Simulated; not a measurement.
# Rb (Im-3m): electron–phonon coupling and resistivity, part 2 of 3

Question: is the lattice of Rb (Im-3m) stable, and if so, what are its coupling constant and resistivity?

DFT PBE, scalar-relativistic, plane waves, PAW; PAW set soft_1.

So far. Step 2 (Relaxation): The largest force is now zero by symmetry and the largest stress component 0.0049 GPa, small enough for phonons. The relaxed cell has a = 5.672 Å (conventional setting).

### Step 3. Electron–phonon run: q 2×2×2, k 6×6×6, scattering 8×8×8

Phonons, couplings and the Boltzmann equation in one run.

input.yaml

```yaml
crystal:
  lattice:
    - [-2.8362174603, 2.8362174603, 2.8362174603]
    - [2.8362174603, -2.8362174603, 2.8362174603]
    - [2.8362174603, 2.8362174603, -2.8362174603]
  atoms:
    - { symbol: Rb, position: [0.0, 0.0, 0.0] }
kpoints:
  mp_grid: { grid: [6, 6, 6] }
hamiltonian:
  xc: pbe
  pseudopotentials: { kind: paw, paw: { folder: soft_1 } }
scf:
  occupations: { method: methfessel_paxton, width: 0.2 }
output:
  eigenvalues: true
phonons:
  method: dfpt
  qmesh: [2, 2, 2]
  temperatures: { t_max: 1000, t_step: 50 }
  qpath:
    path:
      - [[0.0, 0.0, 0.0], [0.5, -0.5, 0.5], [0.0, 0.0, 0.5], [0.0, 0.0, 0.0], [0.25, 0.25, 0.25], [0.5, -0.5, 0.5]]
      - [[0.25, 0.25, 0.25], [0.0, 0.0, 0.5]]
    npoints: 6
  electrical_resistivity:
    mesh: [8, 8, 8]
    temperatures: [20.0, 50.0, 80.0, 100.0, 150.0, 200.0, 273.0, 300.0, 400.0, 500.0, 600.0, 800.0]
  superconductivity: { mesh: [8, 8, 8] }
```

The run is started by

```bash
dft run input.yaml --threads 16 --pin off --max-ram 92160MiB --backend cuda --events-out ev --progress --plain --runs-dir out --max-vram 78GiB
```

Numbers of over 12 decimals in the logs are rounded to 6 here.

The log of the run:

```text
[...]
Crystal: 1 atoms, lattice volume = 91.260 Å³
Basis set: ecut = 420 eV, 1745 PW (Γ), exchange–correlation on 72×72×72 points (8 copies of the dense FFT grid, shifted against one another)
Bands: 9, of which v1, the nominal top of the filled ones, is band 5 counted from 1 (4 counted from 0)
Symmetry: 48 space group operations
k-points: 16 of 216
[...]
SCF iter   1: F=—  HF=-3267.358356 eV  |F-HF|=—  |Δ(HF+E_count)|=         —  Δρ=2.64e-3  dr2=1.91e-2  ethr=3.10e-3  ⟨swp⟩=4.9  Hψ=1025  notcnv=0
[...]
SCF iter   2: F=—  HF=-3267.354121 eV  |F-HF|=—  |Δ(HF+E_count)|=   4.23e-3  S|Δr|=    0.00e0  Δρ=1.01e-3  dr2=2.24e-3  ethr=2.12e-4  ⟨swp⟩=2.1  Hψ=324  notcnv=0
[...]
SCF iter   7: F=-3267.354881 eV  HF=-3267.354881 eV  |F-HF|=2.27e-12  |Δ(HF+E_count)|=  5.73e-11  S|Δr|=    0.00e0  Δρ=8.81e-8  dr2=5.97e-12  ethr=1.00e-12  ⟨swp⟩=8.6  Hψ=1176  notcnv=0
SCF 1 converged in 7 iterations: F = -3267.354881 eV  dr2 = 5.97e-12
[...]
NSCF: frozen V_eff on 16 k-points, pencils in batches of 32, up to order 36
[...]
NSCF: frozen V_eff on 16 k-points
[...]
DFPT response loops at q = (0, 0, 0) (fractional): preconditioner auto → Kerker (q_TF=auto, 1.854 Å⁻¹) (partly filled bands, converged f_vac=0.000); β = 1.00, the filter's whole step (`scf.mixing.beta` (0.50) is not read by the response loops under this deck's `scf.mixing.preconditioner`; to damp them name `kerker` or `kerker_dos`, under which they read `scf.mixing.beta`, and type it under 1.00, their step now; both keys bind the ground state too); Anderson in place of MSR1; while a model of the screening serves, it and β = 1 on shorter waves in the place of filter and β
[...]
SCF iter   1: F=—  HF=-3267.358356 eV  |F-HF|=—  |Δ(HF+E_count)|=         —  Δρ=2.64e-3  dr2=1.91e-2  ethr=3.10e-3  ⟨swp⟩=4.9  Hψ=1025  notcnv=0
[...]
SCF iter   7: F=-3267.354881 eV  HF=-3267.354881 eV  |F-HF|=3.18e-12  |Δ(HF+E_count)|=  3.55e-11  S|Δr|=    0.00e0  Δρ=8.82e-8  dr2=6.03e-12  ethr=1.00e-12  ⟨swp⟩=3.2  Hψ=360  notcnv=0
SCF 2 converged in 7 iterations: F = -3267.354881 eV  dr2 = 6.03e-12
[...]
SCF converged after 7 iterations
[...]
mean free path at 80 K (of a tensor a third of its trace): 58.8 nm by what each carries, 54.8 by the Fermi surface alone
  Hall coefficient in a weak field at 80 K (a third of the trace): -5.312e-10 m³/C (as a tensor it moves by 15.0 % between the two finest meshes); by each state's relaxation time: -5.407e-10 m³/C; by a constant relaxation time: -5.367e-10 m³/C
[...]
the resistivity times a path that all electrons share, by the Fermi surface of the deck's mesh alone (a third of the trace): 2.584e-15 Ω·m²
  not converged in the mesh (λ; λ_tr; the resistivity at 20 K by 57.28 %; the resistivity at 50 K by 49.39 %; the resistivity at 80 K by 48.33 %; the resistivity at 100 K by 47.82 %; the resistivity at 150 K by 46.17 %; the resistivity at 200 K by 45.53 %; the resistivity at 273 K by 45.28 %; the resistivity at 300 K by 44.79 %; the resistivity at 400 K by 45.35 %; the resistivity at 500 K by 45.59 %; the resistivity [...]
  vibrations of 8 cells: unjudged by the run; compare a larger repeat
  the changes of the potential over all sites missed a rigid shift's by 0.00 % (the site terms' by 0.03 %)
  between the force constants' wavevectors the phonons are obtained by Fourier interpolation alone: along a vector of fewer than three repeats the shortest translation of the supercell is 9.825 Å, and under 12.281 Å the phonon self-energy is left out by default: enlarge phonons.supercell (under dfpt, phonons.qmesh)
--- Superconductivity: potentials and phonons of a 2×2×2 supercell ---
           mesh         λ    ħω_log (meV)  μ* declared at (meV)
          8×8×8    0.2130           2.624                3.624
          4×4×4    0.2775           2.061                3.376
  λ by the species' shares of the modes' patterns: Rb 0.2130
  with the Fermi level up to 5.8 meV (the hardest mode) off, states and modes as they are: density of states 0.4631 to 0.4651 /eV of one spin and cell, λ 0.2129 to 0.2131
  transition temperature on the deck's mesh (K), isotropic and anisotropic, restricted to the Fermi surface (FSR) and over the full bandwidth (FBW), and the last with the density of states resolved in a narrower window:
        μ*   McMillan   Allen–Dynes      iso. FSR      iso. FBW    aniso. FSR    aniso. FBW  narrow window
      0.08      0.001         0.001    none_found    none_found    none_found    none_found     none_found
      0.10      0.000         0.000    none_found    none_found    none_found    none_found     none_found
      0.12      0.000         0.000    none_found    none_found    none_found    none_found     none_found
      0.13      0.000         0.000    none_found    none_found    none_found    none_found     none_found
      0.14      0.000         0.000    none_found    none_found    none_found    none_found     none_found
      0.16      0.000         0.000    none_found    none_found    none_found    none_found     none_found
      0.20          -             -    none_found    none_found    none_found    none_found     none_found
  none_found: no transition down to 0.1 K
  isotope coefficients −∂ln Tc/∂ln M under μ* = 0.13, the force constants as they are, of the isotropic transitions restricted to the Fermi surface and over the full bandwidth: Rb - and -
  not converged in the mesh (λ): between neighbouring meshes, the two finest first, λ moves by 30.25 % and the anisotropic transition temperature over the full bandwidth at μ* = 0.13 by nothing (neither mesh has one); converged means that the two finest part by at most 2.00 % and 5.00 %
  vibrations of 8 cells: unjudged by the run; compare a larger repeat
[...]
```

Run time: 6.9 s. Hardware: 1 × NVIDIA GB200 with 16 threads of Arm Neoverse V2, shared host; peak memory 1.7 GiB; 23 s of CPU time.

In the SCF lines HF is the Harris–Foulkes energy and dr2 the Hartree energy of the density residual, in eV; the loop may stop once dr2 is under the threshold and the program's other checks hold. Hψ counts applications of the Hamiltonian.

This step gave:

```
zero point energy                                                              : 0.005529 eV/cell
share of imaginary modes in the plain interpolation between solved wavevectors : 0
highest frequency, solved or plainly interpolated                              : 46.7 cm⁻¹
Debye temperature (second moment)                                              : 59 K
resistivity at 300 K                                                           : 18.03 μΩ cm
coupling constant λ                                                            : 0.213
density of states at the Fermi level                                           : 0.4641 states/eV a spin and cell
log mean phonon energy ħω_log                                                  : 2.624 meV
transport coupling constant λ_tr                                               : 0.2172, 0.2172, 0.2172 (xx, yy, zz)
Drude plasma energy                                                            : 3.706, 3.706, 3.706 eV (xx, yy, zz)
resistivity times mean free path                                               : 25.84, 25.84, 25.84 × 10⁻¹⁶ Ω m² (xx, yy, zz)
second-moment phonon energy ħω₂                                                : 3.624 meV
coupling λ by branch                                                           : 0.0894, 0.0303, 0.0933 (branches by rank of frequency)
```

Phonon-limited, linearised Boltzmann equation on a 8x8x8 mesh. The resistivity, along x by temperature:

| temperature (K) | resistivity, along x (μΩ cm) |
| --- | --- |
| 20 | 0.877 |
| 50 | 2.85 |
| 80 | 4.71 |
| 100 | 5.94 |
| 150 | 8.97 |
| 200 | 12.0 |
| 273 | 16.4 |
| 300 | 18.0 |
| 400 | 24.1 |
| 500 | 30.2 |
| 600 | 36.2 |
| 800 | 48.5 |

By its own test the run is not converged in the mesh. λ = 0.213 and 18.0 μΩ cm at 300 K. The run's own test puts 45 % between its two finest meshes on the component of the resistivity at 300 K that moves most, so it is not converged. By the run's own test λ moves by 30 % between its two finest scattering meshes.

### Step 4. Electron–phonon run: q 2×2×2, k 8×8×8, scattering 12×12×12

The next rung changes the k mesh of the density and its response; the scattering mesh, which samples the Fermi surface.

Edit input.yaml of step 3 so:

```diff
@@ -8,3 +8,3 @@
 kpoints:
-  mp_grid: { grid: [6, 6, 6] }
+  mp_grid: { grid: [8, 8, 8] }
 hamiltonian:
@@ -26,4 +26,4 @@
   electrical_resistivity:
-    mesh: [8, 8, 8]
+    mesh: [12, 12, 12]
     temperatures: [20.0, 50.0, 80.0, 100.0, 150.0, 200.0, 273.0, 300.0, 400.0, 500.0, 600.0, 800.0]
-  superconductivity: { mesh: [8, 8, 8] }
+  superconductivity: { mesh: [12, 12, 12] }
```

The log of the run:

```text
[...]
Crystal: 1 atoms, lattice volume = 91.260 Å³
Basis set: ecut = 420 eV, 1745 PW (Γ), exchange–correlation on 72×72×72 points (8 copies of the dense FFT grid, shifted against one another)
Bands: 9, of which v1, the nominal top of the filled ones, is band 5 counted from 1 (4 counted from 0)
Symmetry: 48 space group operations
k-points: 29 of 512
[...]
0.13      0.000         0.000    none_found    none_found    none_found    none_found     none_found
      0.14      0.000         0.000    none_found    none_found    none_found    none_found     none_found
      0.16      0.000         0.000    none_found    none_found    none_found    none_found     none_found
      0.20          -             -    none_found    none_found    none_found    none_found     none_found
  none_found: no transition down to 0.1 K
[...]
vibrations of 8 cells: unjudged by the run; compare a larger repeat
[...]
[key lines of the parts left out:]
SCF converged after 9 iterations
```

The job ended after 9.1 s (1 × NVIDIA GB200 with 16 threads; peak memory 1.7 GiB).

This step gave:

```
zero point energy                                 : 0.005607 eV/cell
highest frequency, solved or plainly interpolated : 47.23 cm⁻¹
Debye temperature (second moment)                 : 60 K
resistivity at 300 K                              : 16.43 μΩ cm
coupling constant λ                               : 0.2034
density of states at the Fermi level              : 0.4648 states/eV a spin and cell
log mean phonon energy ħω_log                     : 2.889 meV
transport coupling constant λ_tr                  : 0.1971, 0.1971, 0.1971 (xx, yy, zz)
Drude plasma energy                               : 3.717, 3.717, 3.717 eV (xx, yy, zz)
resistivity times mean free path                  : 25.64, 25.64, 25.64 × 10⁻¹⁶ Ω m² (xx, yy, zz)
second-moment phonon energy ħω₂                   : 3.75 meV
coupling λ by branch                              : 0.0778, 0.0301, 0.0955 (branches by rank of frequency)
```

The Eliashberg function α²F by phonon energy; read off at these points:

| phonon energy (meV) | α²F | α²F tr |
| --- | --- | --- |
| 0.250 | 3.0e-4 | 9.6e-5 |
| 0.500 | 0.00113 | 4.9e-4 |
| 0.750 | 0.00401 | 0.00359 |
| 1.000 | 0.0142 | 0.0192 |
| 1.250 | 0.0311 | 0.0465 |
| 1.500 | 0.0388 | 0.0543 |
| 1.750 | 0.0395 | 0.0522 |
| 2.000 | 0.0435 | 0.0559 |
| 2.250 | 0.0471 | 0.0593 |
| 2.500 | 0.0422 | 0.0486 |
| 2.750 | 0.0361 | 0.0345 |
| 3.000 | 0.0408 | 0.0361 |
| 3.250 | 0.0432 | 0.0390 |
| 3.500 | 0.0491 | 0.0458 |
| 3.750 | 0.0666 | 0.0661 |
| 4.000 | 0.0679 | 0.0557 |
| 4.250 | 0.0690 | 0.0510 |
| 4.500 | 0.0692 | 0.0464 |
| 4.750 | 0.0837 | 0.0522 |
| 5.000 | 0.112 | 0.0716 |
| 5.250 | 0.201 | 0.129 |
| 5.467 | 0.265 | 0.205 |
| 5.500 | 0.230 | 0.174 |
| 5.750 | 0.0836 | 0.0570 |

By its own test the run is not converged in the mesh. λ = 0.203 and 16.4 μΩ cm at 300 K, against 0.213 and 18.0 in the run with q 2×2×2, k 6×6×6, scattering 8×8×8 (-4.5 % and -8.9 %). The run's own test puts 12 % between its two finest meshes on the component of the resistivity at 300 K that moves most, more than that change.

### Step 5. Coupling and resistivity: q 3×3×3, k 9×9×9, scattering 12×12×12

The next rung changes the q mesh, which sets the reach of the force constants and couplings; the k mesh of the density and its response.

Edit input.yaml of step 4 so:

```diff
@@ -8,3 +8,3 @@
 kpoints:
-  mp_grid: { grid: [8, 8, 8] }
+  mp_grid: { grid: [9, 9, 9] }
 hamiltonian:
@@ -18,3 +18,3 @@
   method: dfpt
-  qmesh: [2, 2, 2]
+  qmesh: [3, 3, 3]
   temperatures: { t_max: 1000, t_step: 50 }
```

The log of the run:

```text
[...]
Crystal: 1 atoms, lattice volume = 91.260 Å³
Basis set: ecut = 420 eV, 1745 PW (Γ), exchange–correlation on 72×72×72 points (8 copies of the dense FFT grid, shifted against one another)
Bands: 9, of which v1, the nominal top of the filled ones, is band 5 counted from 1 (4 counted from 0)
Symmetry: 48 space group operations
k-points: 35 of 729
[...]
0.13      0.000         0.000    none_found    none_found    none_found    none_found     none_found
      0.14      0.000         0.000    none_found    none_found    none_found    none_found     none_found
      0.16      0.000         0.000    none_found    none_found    none_found    none_found     none_found
      0.20          -             -    none_found    none_found    none_found    none_found     none_found
  none_found: no transition down to 0.1 K
[...]
vibrations of 27 cells: unjudged by the run; compare a larger repeat
[...]
[key lines of the parts left out:]
SCF converged after 9 iterations
```

It took 13 s on 1 × NVIDIA GB200 with 16 threads; peak memory 3.1 GiB; 95 s of CPU time.

This step gave:

```yaml
zero_point_energy: 0.005690 eV/cell
highest_frequency_solved_or_plainly_interpolated: 48.1 cm⁻¹
debye_temperature_second_moment: 61 K
resistivity_at_300_k: 16.31 μΩ cm
coupling_constant_lambda: 0.1914
log_mean_phonon_energy_omega_log: 3.022 meV
transport_coupling_constant_lambda_tr: 0.1954, 0.1954, 0.1954 (xx, yy, zz)
second_moment_phonon_energy_omega: 3.851 meV
coupling_lambda_by_branch: 0.0745, 0.0322, 0.0847 (branches by rank of frequency)
```

Phonon-limited, linearised Boltzmann equation on a 12x12x12 mesh. The resistivity, along x by temperature:

| temperature (K) | resistivity, along x (μΩ cm) |
| --- | --- |
| 20 | 0.759 |
| 50 | 2.57 |
| 80 | 4.26 |
| 100 | 5.37 |
| 150 | 8.13 |
| 200 | 10.9 |
| 273 | 14.8 |
| 300 | 16.3 |
| 400 | 21.8 |
| 500 | 27.2 |
| 600 | 32.6 |
| 800 | 43.5 |

By its own test the run is not converged in the mesh. λ = 0.191 and 16.3 μΩ cm at 300 K, against 0.203 and 16.4 in the run with q 2×2×2, k 8×8×8, scattering 12×12×12 (-5.9 % and -0.7 %). N(E_F) moves by +0.0 % and the coupling-weighted phonon energy by +2.7 %; λ goes as N/ω², which would give -5.2 % if the matrix elements stayed.

### Step 6. Resistivity: q 3×3×3, k 12×12×12, scattering 20×20×20

The next rung changes the k mesh of the density and its response; the scattering mesh, which samples the Fermi surface.

Edit input.yaml of step 5 so:

```diff
@@ -8,3 +8,3 @@
 kpoints:
-  mp_grid: { grid: [9, 9, 9] }
+  mp_grid: { grid: [12, 12, 12] }
 hamiltonian:
@@ -26,4 +26,4 @@
   electrical_resistivity:
-    mesh: [12, 12, 12]
+    mesh: [20, 20, 20]
     temperatures: [20.0, 50.0, 80.0, 100.0, 150.0, 200.0, 273.0, 300.0, 400.0, 500.0, 600.0, 800.0]
-  superconductivity: { mesh: [12, 12, 12] }
+  superconductivity: { mesh: [20, 20, 20] }
```

The log of the run:

```text
[...]
Crystal: 1 atoms, lattice volume = 91.260 Å³
Basis set: ecut = 420 eV, 1745 PW (Γ), exchange–correlation on 72×72×72 points (8 copies of the dense FFT grid, shifted against one another)
Bands: 9, of which v1, the nominal top of the filled ones, is band 5 counted from 1 (4 counted from 0)
Symmetry: 48 space group operations
k-points: 72 of 1728
[...]
0.13      0.000         0.000    none_found    none_found    none_found    none_found     none_found
      0.14      0.000         0.000    none_found    none_found    none_found    none_found     none_found
      0.16      0.000         0.000    none_found    none_found    none_found    none_found     none_found
      0.20          -             -    none_found    none_found    none_found    none_found     none_found
  none_found: no transition down to 0.1 K
[...]
vibrations of 27 cells: unjudged by the run; compare a larger repeat
[...]
[key lines of the parts left out:]
SCF converged after 9 iterations
```

It took 25 s on 1 × NVIDIA GB200 with 16 threads; peak memory 3.2 GiB; 3.9 min of CPU time.

This step gave:

```yaml
zero_point_energy: 0.005648 eV/cell
highest_frequency_solved_or_plainly_interpolated: 47.8 cm⁻¹
debye_temperature_second_moment: 60 K
resistivity_at_300_k: 16.03 μΩ cm
coupling_constant_lambda: 0.1859
density_of_states_at_the_fermi_level: 0.4538 states/eV a spin and cell
log_mean_phonon_energy_omega_log: 2.965 meV
transport_coupling_constant_lambda_tr: 0.1919, 0.1919, 0.1919 (xx, yy, zz)
drude_plasma_energy: 3.715, 3.715, 3.715 eV (xx, yy, zz)
resistivity_times_mean_free_path: 25.89, 25.89, 25.89 × 10⁻¹⁶ Ω m² (xx, yy, zz)
second_moment_phonon_energy_omega: 3.786 meV
coupling_lambda_by_branch: 0.0747, 0.0308, 0.0804 (branches by rank of frequency)
```

By its own test the run is not converged in the mesh. λ = 0.186 and 16.0 μΩ cm at 300 K, against 0.191 and 16.3 in the run with q 3×3×3, k 9×9×9, scattering 12×12×12 (-2.9 % and -1.7 %).

### Step 7. Coupling and resistivity: q 4×4×4, k 16×16×16, scattering 24×24×24

The next rung changes the q mesh, which sets the reach of the force constants and couplings; the k mesh of the density and its response; the scattering mesh, which samples the Fermi surface; the phonon self-energy between the q points, now taken in.

input.yaml, the sections that differ from step 6:

```yaml
kpoints:
  mp_grid: { grid: [16, 16, 16] }
phonons:
  method: dfpt
  qmesh: [4, 4, 4]
  temperatures: { t_max: 1000, t_step: 50 }
  qpath:
    path:
      - [[0.0, 0.0, 0.0], [0.5, -0.5, 0.5], [0.0, 0.0, 0.5], [0.0, 0.0, 0.0], [0.25, 0.25, 0.25], [0.5, -0.5, 0.5]]
      - [[0.25, 0.25, 0.25], [0.0, 0.0, 0.5]]
    npoints: 6
  electrical_resistivity:
    mesh: [24, 24, 24]
    temperatures: [20.0, 50.0, 80.0, 100.0, 150.0, 200.0, 273.0, 300.0, 400.0, 500.0, 600.0, 800.0]
  superconductivity: { mesh: [24, 24, 24] }
# crystal, hamiltonian, scf, output: as in step 6
```

The log of the run:

```text
[...]
Crystal: 1 atoms, lattice volume = 91.260 Å³
Basis set: ecut = 420 eV, 1745 PW (Γ), exchange–correlation on 72×72×72 points (8 copies of the dense FFT grid, shifted against one another)
Bands: 9, of which v1, the nominal top of the filled ones, is band 5 counted from 1 (4 counted from 0)
Symmetry: 48 space group operations
k-points: 145 of 4096
[...]
0.13      0.000         0.000    none_found    none_found    none_found    none_found     none_found
      0.14      0.000         0.000    none_found    none_found    none_found    none_found     none_found
      0.16      0.000         0.000    none_found    none_found    none_found    none_found     none_found
      0.20          -             -    none_found    none_found    none_found    none_found     none_found
  none_found: no transition down to 0.1 K
[...]
vibrations of 64 cells: unjudged by the run; compare a larger repeat
[...]
[key lines of the parts left out:]
SCF converged after 9 iterations
```

Wall time 52 s (1 × NVIDIA GB200 with 16 threads); peak memory 5.7 GiB.

Numbers from this step:

```yaml
zero_point_energy: 0.005665 eV/cell
highest_frequency_solved_or_plainly_interpolated: 47.5 cm⁻¹
coupling_constant_lambda: 0.1861
density_of_states_at_the_fermi_level: 0.4528 states/eV a spin and cell
log_mean_phonon_energy_omega_log: 3.006 meV
transport_coupling_constant_lambda_tr: 0.1917, 0.1917, 0.1917 (xx, yy, zz)
drude_plasma_energy: 3.719, 3.719, 3.719 eV (xx, yy, zz)
resistivity_times_mean_free_path: 25.88, 25.88, 25.88 × 10⁻¹⁶ Ω m² (xx, yy, zz)
second_moment_phonon_energy_omega: 3.81 meV
coupling_lambda_by_branch: 0.0735, 0.0309, 0.0818 (branches by rank of frequency)
```

By its own test the run is not converged in the mesh. λ = 0.186 and 16.0 μΩ cm at 300 K, against 0.186 and 16.0 in the run with q 3×3×3, k 12×12×12, scattering 20×20×20 (+0.1 % and +0.0 %).

(Part 2 of 3 ends here.)

[Logs are printed without paths, hosts, clocks, repeated set-up lines and the standing remarks that a program may print on its own settings, such as how far it seeks lower states.]

[Hosts, paths, dates, database ids (printed as entryN), source tags and the programs' standing remarks are cut or masked in the printed files.]
